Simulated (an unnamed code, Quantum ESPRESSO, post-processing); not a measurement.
Computed results, one entry a study.

```cif
data_cu
_symmetry_space_group_name_H-M 'P 1'
_symmetry_Int_Tables_number 1
_cell_length_a 2.5739
_cell_length_b 2.5739
_cell_length_c 31.5233
_cell_angle_alpha 90.000
_cell_angle_beta 90.000
_cell_angle_gamma 60.000
_cell_volume 180.86
loop_
_atom_site_label
_atom_site_type_symbol
_atom_site_fract_x
_atom_site_fract_y
_atom_site_fract_z
_atom_site_occupancy
Cu1 Cu 0.00000 0.00000 0.00000 1
Cu2 Cu 0.33333 0.33333 0.06667 1
Cu3 Cu 0.66667 0.66667 0.13333 1
Cu4 Cu 0.00000 0.00000 0.20000 1
Cu5 Cu 0.33333 0.33333 0.26667 1
Cu6 Cu 0.66667 0.66667 0.33333 1
Cu7 Cu 0.33333 0.33333 0.40000 1
Cu8 Cu 0.00000 0.00000 0.46667 1
Cu9 Cu 0.66667 0.66667 0.53333 1
Cu10 Cu 0.00000 0.00000 0.60000 1
Cu11 Cu 0.33333 0.33333 0.66667 1
Cu12 Cu 0.66667 0.66667 0.73333 1
Cu13 Cu 0.00000 0.00000 0.80000 1
Cu14 Cu 0.33333 0.33333 0.86667 1
Cu15 Cu 0.66667 0.66667 0.93333 1
_calc_subject 'Cu(111) with three reversed steps (a thin twin lamella): ballistic transmission'
_calc_method 'plane-wave DFT, LDA, GBRV ultrasoft pseudopotentials (and 3 further levels or steps)'
_calc_program 'Quantum ESPRESSO 7.5, the unnamed code and post-processing'
_calc_settings_of_one_run 'cutoff 40 Ry, smearing, Marzari-Vanderbilt smearing, smearing width 0.01 Ry, SCF threshold 1.00e-7 Ry, gbrv-lda-1.5 potentials, 11×11×1 k-mesh, mpi ranks 4, pools 4, omp threads 1'
_calc_notes 'The mean rests on 10 distinct points, the heaviest weighing 0.19, and the mesh was not tested, so even the second digit is unsure. The geometry is as built, not relaxed, and the leads are short.'
_calc_conductance_from_t_at_the_fermi_level_a_cell '0.861 G₀'
_calc_conductance_per_area '1163 S/μm²'
_calc_lead_channels_per_spin '0.89'
_calc_the_same_conductance_by_dft '0.862 G₀'
```

Measured cost of this study's runs, whether or not they are used above (LDA, Cu, 15 atoms), on shared hosts:

| program | run | k-mesh | cutoff | hardware | wall time |
| --- | --- | --- | --- | --- | --- |
| unnamed code | SCF and transmission | 11×11×1 | 420 eV | 4 threads of Arm Neoverse V2 | 9.6 s |

Each time is that of one step. Some steps read the files of earlier runs, which need not all be listed here.

[Logs are printed without paths, hosts, clocks, repeated set-up lines and the standing remarks that a program may print on its own settings, such as how far it seeks lower states.]

[Hosts, paths, dates, database ids (printed as entryN), source tags and the programs' standing remarks are cut or masked in the printed files.]

[Maps of the electrostatic potential energy from the unnamed code leave out the sawtooth potential of an applied field or a dipole correction, so their vacuum need not be flat; planar profiles and work functions include it.]
